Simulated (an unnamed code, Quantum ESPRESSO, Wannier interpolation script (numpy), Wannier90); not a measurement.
# free-standing square Ti monolayer, spacing 2.603 A: anisotropy of the anomalous Hall effect

Aim: see how the Hall vector of free-standing square Ti monolayer, spacing 2.603 A follows the direction of the moments.

Main program and level: unnamed code; PBE, plane waves, spinors with spin–orbit coupling; Wannier interpolation.

## (1) The starting structure

The cell holds 1 atom: 1 Ti. Cell: a = 2.603 Å, b = 2.603 Å, c = 14.000 Å, α = 90.0°, β = 90.0°, γ = 90.0°. model lattice. Vacuum lies along c.

 

## (2) Self-consistent run, the unnamed code

Without spin–orbit coupling the anomalous Hall conductivity of a collinear magnet vanishes, so the run uses two-component states. It also sets the energy scale for the windows of the Wannier step. With the coupling on, the direction of the moments lowers the symmetry and decides which components may be finite. A path through the zone is solved too, as a test for the model.

Starting order: parallel moments, majority spin along (0.00, 0.00, 1.00).

input.yaml

```yaml
crystal:
  lattice:
    - [2.603, 0.0, 0.0]
    - [0.0, 2.603, 0.0]
    - [0.0, 0.0, 14.0]
  atoms:
    - { symbol: Ti, position: [0.0, 0.0, 0.5], spin: 1.0, spin_axis: [0.0, 0.0, 1.0] }
kpoints:
  mp_grid: { grid: [8, 8, 1] }
  band_path:
    path: [[0.0, 0.0, 0.0], [0.0, 0.5, 0.0], [0.5, 0.5, 0.0], [0.0, 0.0, 0.0]]
    npoints: 15
scf:
  occupations: { method: fermi_dirac, width: 0.05 }
  n_extra_bands: 16
  max_iter: 120
hamiltonian:
  xc: pbe
  pseudopotentials: { kind: nc_fr }
magnetization:
  noncollinear: true
  spin_orbit: true
basis:
  ecutwfc: 910.0
output:
  write_bands: true
  eigenvalues: true
checkpoint:
  write: ck
```

The run is started by

```sh
$ dft run input.yaml --threads 2 --pin off --max-ram 6144MiB --backend cpu --events-out ev --progress --plain --runs-dir out
```

Numbers of over 12 decimals in the logs are rounded to 6 here.

Output:

```text
Warning: basis.ecutwfc = 910 eV is below the records' recommended 1142.878222 eV, and the density's cutoff is lower with it unless basis.ecutrho_ratio is high enough to keep the records' density cutoff: compare with a run at a higher cutoff
scf.n_extra_bands = 16 over 12 filled bands (N_el = 12.0): the run solves 28 bands
Engine: dft, aarch64-unknown-linux-gnu
Pseudopotentials: kind: nc_fr
[...]
k-point 0: bands = [... 8 lower, -5.1317, -4.5923, -2.3992, -1.7159, -1.5529, -1.1158, -0.8852, -0.2714, ... 12 higher]
  k-point 1: bands = [... 8 lower, -4.7018, -4.1565, -2.1331, -1.4492, -1.3257, -1.1903, -0.6637, -0.3423, ... 12 higher]
  k-point 2: bands = [... 8 lower, -3.6251, -3.0604, -1.5767, -1.4931, -0.7979, -0.7360, -0.6023, 0.0278, ... 12 higher]
  k-point 14: bands = [... 8 lower, -3.2423, -3.0086, -1.0719, -1.0561, -0.2284, -0.2122, 1.1179, 1.7590, ... 12 higher]
[key lines of the parts left out:]
SCF converged after 16 iterations
Magnetization: |M| = 1.0359 μB,  M = (+0.0000, -0.0000, +1.0359) μB
Free energy (F): -1612.892971 eV
Fermi energy:    -0.835022 eV
```

It took 33 s on 2 threads of Arm Neoverse V2, shared host; peak memory 0.7 GiB.

Numbers from this step:

```
Fermi energy  : -0.8350 eV
magnetization : 1.036 μB
```

The run ends ferromagnetic, in the typed pattern.

The cutoff lies under the one recommended for these potentials, to save time; total energies need not be converged at it.

## (3) The Wannier set

Hall sums need up to millions of k-points, far too many to solve directly. Wannier functions carry the Hamiltonian from a coarse mesh to any point. States in the frozen window are kept exactly on the mesh, and the wide outer window gives the s and p orbitals states to project on.

Trial orbitals: Ti 4s, Ti 4p and Ti 3d (18 spinor functions). The windows are counted from the Fermi energy of the run before: outer to 38.0 eV above it, frozen to 3.0 eV.

input.yaml, the sections that differ from step 2:

```yaml
kpoints:
  mp_grid: { grid: [8, 8, 1] }
checkpoint:
  read: ck
  post_process_only: true
output:
  wannier:
    kmesh: [5, 5, 1]
    projections:
      - { species: Ti, l: s, shell: 4 }
      - { species: Ti, l: p, shell: 4 }
      - { species: Ti, l: d, shell: 3 }
    seedname: w
    disentanglement:
      window: [-5.28, 37.16]
      frozen_window: [-5.28, 2.16]
      conv_tol: 1.0e-07
      mix: 0.5
    minimise: true
    conv_tol: 1.0e-05
    max_iter: 1500
    write_tb: true
    ahc: { kmesh: [20, 20, 1], sigma_tolerance_s_per_cm: 25.0 }
# crystal, scf, hamiltonian, magnetization, basis: as in step 2
```

Output:

```text
[...]
Ti: the file doesn't list 4p, so it is added from the neutral free atom
[...]
Crystal: 1 atoms, lattice volume = 94.859 Å³
Basis set: ecut = 910 eV, 5901 PW (Γ)
Bands: 28, of which v1, the nominal top of the filled ones, is band 12 counted from 1 (11 counted from 0)
Symmetry: 8 space group operations + 8 with time reversal
[...]
k-points: 15 of 64 (time reversal used)
[...]
k-point 2: bands = [... 8 lower, -3.6251, -3.0604, -1.5767, -1.4931, -0.7979, -0.7360, -0.6023, 0.0278, ... 12 higher]
  k-point 14: bands = [... 8 lower, -3.2423, -3.0086, -1.0719, -1.0561, -0.2284, -0.2122, 1.1179, 1.7590, ... 12 higher]
Wannier search: line search 1 of at most 1500: gauge-dependent spread (as the search counts it) 11.1121592 Å², largest recent change 2.2e0 Å² and fall left 5.6e-2 Å² against conv_tol 1.0e-5 Å², 0 stops escaped
[key lines of the parts left out:]
Magnetization: |M| = 1.0359 μB,  M = (+0.0000, +0.0000, +1.0359) μB
Free energy (F): -1612.892971 eV
Fermi energy:    -0.835022 eV
```

Wall time 98 s (2 threads); peak memory 1 GiB.

This step gave:

* gauge-invariant spread: 17.54 Å²
* total spread: 21.85 Å²
* line searches of the spread: 44
* subspace iterations: 68
* mean miss of frozen states between mesh points: 0.01801 eV

The run warns that some states missed the solver's threshold; the test on the path below shows whether that reached the model.

## (4) Sums over the zone

Now the model is summed over the zone. Several meshes show the convergence; the finer ones use the symmetry of the state to skip equivalent points.

A script picks the subspace from the projections, lowers the spread by a short descent, and takes spin and orbital operators from the orthonormalised projections. Pairs of states closer than 0.02 eV are damped in the spin and orbital sums (the key broadening serves the optics alone). Meshes are rounded to multiples of the Wannier mesh, and the results are averaged over the point group, which imposes its zeros and equalities. The tops of the windows are set anew from the energies on the Wannier mesh. The cell holds 14.0 Å along the normal, vacuum included. Logs give S/cm of that cell; tables and results give the sheet's conductance, and components with a current or field along the normal have no meaning. The axis is that of the majority spin, which the programs print as a positive magnetization.

berry.in

```
seed = w
model = projections
fermi_energy = -0.83502
temperature = 300
threads = 2
electrons = 4
moments = -0.000 0.000 0.595
meshes = 65 65 1  135 135 1  200 200 1
reduce_mesh = true
outer_window = -5.28 37.11
frozen_window = -5.28 2.16
subspace_iterations = 15
spread_steps = 150
start = atomic
broadening = 0.2
plane = -0.5 -0.5 -0.0  1 0 0  0 1 0
plane_points = 61
node_window = 0.2
node_mesh = 14
tight_binding_limit = true
bands_file = bands.tsv
path = 0 0 0  0 0.5 0  0.5 0.5 0  0 0 0
check_window = 1.5
```

The run is started by

```sh
$ python berry.py berry.in
```

Output:

```text
Wannier interpolation of Berry-phase quantities

 bands 121, functions 18, k-points 25 (5 5 1), neighbours 6
 states in the outer window: 104 to 112; frozen: 8 to 12
 subspace: Omega_I = 17.0017 A^2 after 15 iterations; least singular value of the projections 4.90e-02; spread descent 73 steps; share on the trial orbitals 0.9462
 total spread 23.5560 A^2
   n      centre (A)                     spread (A^2)
   1    0.0001    0.0000    8.1726     1.5084
   2    0.0000    0.0000    5.8660     1.3053
   3    0.0001    0.0000    5.8274     1.5084
   4    0.0000    0.0000    8.1340     1.3052
   5   -0.0003    0.0000    7.0010     2.2099
   6    0.0001    0.0000    6.9987     2.2193
[...]
sums are averaged over 16 operations of the point group (8 with time reversal)
 Fermi level of the model for 4 electrons at 300 K: -0.8818 eV (-47 meV from the typed one)

 bands on the path within 1.5 eV of the Fermi level: miss against the run's own, r.m.s. 33.7 meV, largest 119 meV (542 levels)
 model ready after 3 s

 anomalous Hall conductivity at the Fermi level (S/cm)
   mesh            T = 0: yz          zx          xy    |  T: yz          zx          xy       seconds   points summed
   65   65    1          0.0         0.0        16.5  |         0.0         0.0        27.6       1.0      4225
  135  135    1          0.0         0.0        21.0  |         0.0         0.0        28.9       0.6      2625
  200  200    1          0.0         0.0        22.1  |         0.0         0.0        27.5       1.3      5775
 mesh 65 65 1: spin Hall z:xy x:yz y:zx     -13.0      -1.1     -60.3; orbital     935.4    -113.9     579.4; Nernst   0.000   0.000   0.181
 mesh 135 135 1: spin Hall z:xy x:yz y:zx     -13.1      -1.1     -65.8; orbital     935.4    -113.9     579.7; Nernst   0.000   0.000   0.257
 mesh 200 200 1: spin Hall z:xy x:yz y:zx     -13.0      -1.1     -61.2; orbital     935.2    -114.0     579.5; Nernst   0.000   0.000   0.208
 without the off-diagonal position elements, mesh 135 135 1, at T:         0.0         0.0        28.9
 largest part removed by the averaging on the shifted mesh 65 65 1 (noise of model and mesh): ahc 0, shc 20, ohc 2

 at the Fermi level, T = 300 K: states below 4.000, density of states 1.935 /eV a cell
 anomalous Nernst conductivity yz zx xy (A/(m K)):     0.000     0.000     0.208
 plasma energies xx yy zz (eV):    3.196    3.196    0.000
 spin moment of the model (muB):    0.000    0.000    1.056
 orbital moment about the atoms (muB):   0.0000   0.0000  -0.0091
 spin Hall conductivity ((hbar/e) S/cm); rows current, columns field
   x         0.0        0.0        0.0
             0.0        0.0       -1.1
             0.0       61.2        0.0
   y         0.0        0.0        1.1
             0.0        0.0        0.0
           -61.2        0.0        0.0
   z         0.0      -13.0        0.0
            13.0        0.0        0.0
             0.0        0.0        0.0
 orbital (atom-centred) Hall conductivity ((hbar/e) S/cm); rows current, columns field
   x         0.0        0.0        0.0
             0.0        0.0     -114.0
             0.0     -579.5        0.0
   y         0.0        0.0      114.0
             0.0        0.0        0.0
           579.5        0.0        0.0
   z         0.0      935.2        0.0
          -935.2        0.0        0.0
             0.0        0.0        0.0
[...]
curvature map on 61 x 61 points: largest |Omega| x y z (A^2)        0.0        0.0        3.3

 touching points of neighbouring bands within 0.2 eV: 7 found (0 s; the search isn't exhaustive)
    k (fractional)              lower band  E-EF (eV)  Chern number
  -0.1266   0.1530   0.0000        5      -0.147 line or unresolved
   0.1530  -0.1266   0.0000        5      -0.147 line or unresolved
   0.1528   0.1268   0.0000        5      -0.148 line or unresolved
  -0.1286  -0.4832   0.0000        4       0.098 line or unresolved
  -0.4832  -0.1286   0.0000        4       0.098 line or unresolved
   0.0000  -0.2633   0.0000        5       0.170 line or unresolved
  -0.2633   0.0000   0.0000        5       0.170 line or unresolved

 done after 7 s
```

It took 7 s on 2 threads; peak memory 0.22 GiB; 11 s of CPU time.

Counting electrons on the dense mesh moves the Fermi energy by -47 meV from the typed one; the mesh and smearing of the self-consistent run and the miss of the model all enter. All sums of the script use the moved value.

The model follows the run's bands within 1.5 eV of the Fermi energy to 34 meV r.m.s. and 119 meV at worst, inside the 50 and 400 meV that were set as limits.

On the meshes from coarse to fine the Hall conductance at 300 K reads 0.100, 0.104 and 0.099 e²/h. The value is small, and the last step changes it by about 0.005.

On the meshes from coarse to fine the spin Hall component z:xy at 300 K reads -0.047, -0.047 and -0.047 (hbar/e) e²/h. The value is small.

T = 300 K, mesh [200, 200, 1]. Anomalous Hall conductivity, xy against shift of the Fermi energy, zero at the neutral filling:

shift of the Fermi energy (eV), anomalous Hall conductivity, xy (e²/h) and a bar from the least value:
```
    -1.50      0.000 #############
    -1.40      0.000 #############
    -1.35      0.000 #############
    -1.25     -0.019 ############
    -1.20     -0.060 ###########
    -1.10     -0.046 ###########
    -1.00     -0.026 ############
    -0.95     -0.027 ############
    -0.85     -0.103 #########
    -0.75     -0.064 ###########
    -0.70     -0.020 ############
    -0.60      0.013 #############
    -0.55      0.019 #############
    -0.45      0.054 ##############
    -0.35      0.149 #################
    -0.30      0.194 ##################
    -0.20      0.577 ##############################
    -0.10      0.240 ####################
    -0.05      0.157 #################
     0.00      0.099 ################
     0.05      0.057 ##############
     0.10      0.025 #############
     0.20     -0.059 ###########
     0.30     -0.121 #########
     0.35     -0.033 ############
     0.45     -0.011 ############
     0.55     -0.065 ###########
     0.60     -0.147 ########
     0.70     -0.413 
     0.75     -0.256 #####
     0.85     -0.229 ######
     0.95     -0.038 ###########
     1.00      0.009 #############
     1.10      0.168 ##################
     1.20      0.221 ###################
     1.25      0.173 ##################
     1.35      0.210 ###################
     1.40      0.280 #####################
     1.50      0.367 ########################
```

T = 300 K, mesh [200, 200, 1]. The spin Hall conductivity, z:xy by shift of the Fermi energy, zero at the neutral filling:

shift of the Fermi energy (eV), spin Hall conductivity, z:xy ((hbar/e) e²/h) and a bar from the least value:
```
    -1.50      0.001 #########################
    -1.40      0.001 #########################
    -1.35      0.001 #########################
    -1.25     -0.001 #########################
    -1.20     -0.005 ########################
    -1.10     -0.006 ########################
    -1.00     -0.006 ########################
    -0.95     -0.006 ########################
    -0.85     -0.002 #########################
    -0.75     -0.001 #########################
    -0.70     -0.005 ########################
    -0.60     -0.010 ########################
    -0.55     -0.012 ########################
    -0.45     -0.021 #######################
    -0.35     -0.039 #####################
    -0.30     -0.071 ##################
    -0.20     -0.258 
    -0.10     -0.108 ##############
    -0.05     -0.065 ###################
     0.00     -0.047 ####################
     0.05     -0.039 #####################
     0.10     -0.037 #####################
     0.20     -0.062 ###################
     0.30     -0.098 ###############
     0.35     -0.050 ####################
     0.45     -0.034 ######################
     0.55     -0.052 ####################
     0.60     -0.085 #################
     0.70     -0.179 ########
     0.75     -0.093 ################
     0.85     -0.008 ########################
     0.95     -0.022 #######################
     1.00     -0.028 ######################
     1.10      0.021 ###########################
     1.20      0.053 ##############################
     1.25      0.040 #############################
     1.35      0.007 ##########################
     1.40     -0.022 #######################
     1.50     -0.038 #####################
```

## (5) SCF on spinors, the unnamed code

The moments are set along another axis, and the chain is run anew.

Starting order: parallel moments, majority spin along (1.00, 0.00, 0.00).

input.yaml, the sections that differ from step 3:

```yaml
crystal:
  lattice:
    - [2.603, 0.0, 0.0]
    - [0.0, 2.603, 0.0]
    - [0.0, 0.0, 14.0]
  atoms:
    - { symbol: Ti, position: [0.0, 0.0, 0.5], spin: 1.0, spin_axis: [1.0, 0.0, 0.0] }
kpoints:
  mp_grid: { grid: [8, 8, 1] }
  band_path:
    path: [[0.0, 0.0, 0.0], [0.0, 0.5, 0.0], [0.5, 0.5, 0.0], [0.0, 0.0, 0.0]]
    npoints: 15
output:
  write_bands: true
  eigenvalues: true
checkpoint:
  write: ck
# scf, hamiltonian, magnetization, basis: as in step 3
```

The run is started by

```sh
$ dft run input.yaml --threads 2 --pin off --max-ram 6144MiB --backend cpu --events-out ev --progress --plain --runs-dir out
```

Output:

```text
[...]
Crystal: 1 atoms, lattice volume = 94.859 Å³
Basis set: ecut = 910 eV, 5901 PW (Γ)
Bands: 28, of which v1, the nominal top of the filled ones, is band 12 counted from 1 (11 counted from 0)
Symmetry: 4 space group operations + 4 with time reversal
[...]
k-points: 25 of 64
Projection manifold: j_resolved (fully-relativistic pseudo-atomic orbitals)
[...]
k-point 0: bands = [... 8 lower, -5.1318, -4.5922, -2.3993, -1.7156, -1.5529, -1.1157, -0.8850, -0.2713, ... 12 higher]
  k-point 1: bands = [... 8 lower, -4.7019, -4.1564, -2.1332, -1.4489, -1.3258, -1.1902, -0.6636, -0.3421, ... 12 higher]
  k-point 2: bands = [... 8 lower, -3.6251, -3.0602, -1.5771, -1.4928, -0.7981, -0.7352, -0.6027, 0.0281, ... 12 higher]
  k-point 24: bands = [... 8 lower, -3.2423, -3.0085, -1.0642, -1.0642, -0.2199, -0.2199, 1.1178, 1.7592, ... 12 higher]
[key lines of the parts left out:]
SCF converged after 17 iterations
Magnetization: |M| = 1.0363 μB,  M = (+1.0363, +0.0000, -0.0000) μB
Free energy (F): -1612.892965 eV
Fermi energy:    -0.834950 eV
```

Run time: 46 s. Hardware: 2 threads; peak memory 0.77 GiB; 91 s of CPU time.

Read from the output:

* Fermi energy: -0.8349 eV
* magnetization: 1.036 μB

The run ends ferromagnetic, in the typed pattern.

[end of part 1 of 2]

[Logs and program files are shortened in this print: banners, set-up blocks, solver, clock and traceback lines can be left out without a mark of their own.]

[Logs are printed without paths, hosts, clocks, repeated set-up lines and the standing remarks that a program may print on its own settings, such as how far it seeks lower states.]

[Hosts, paths, dates, database ids (printed as entryN), source tags and the programs' standing remarks are cut or masked in the printed files.]

[Where a cell is said to come from a database of computed structures, the database is the Materials Project.]

[Lattice constants of own cells that a recipe calls measured were typed without a cited source.]

[This study's Quantum ESPRESSO runs used version 7.5.]
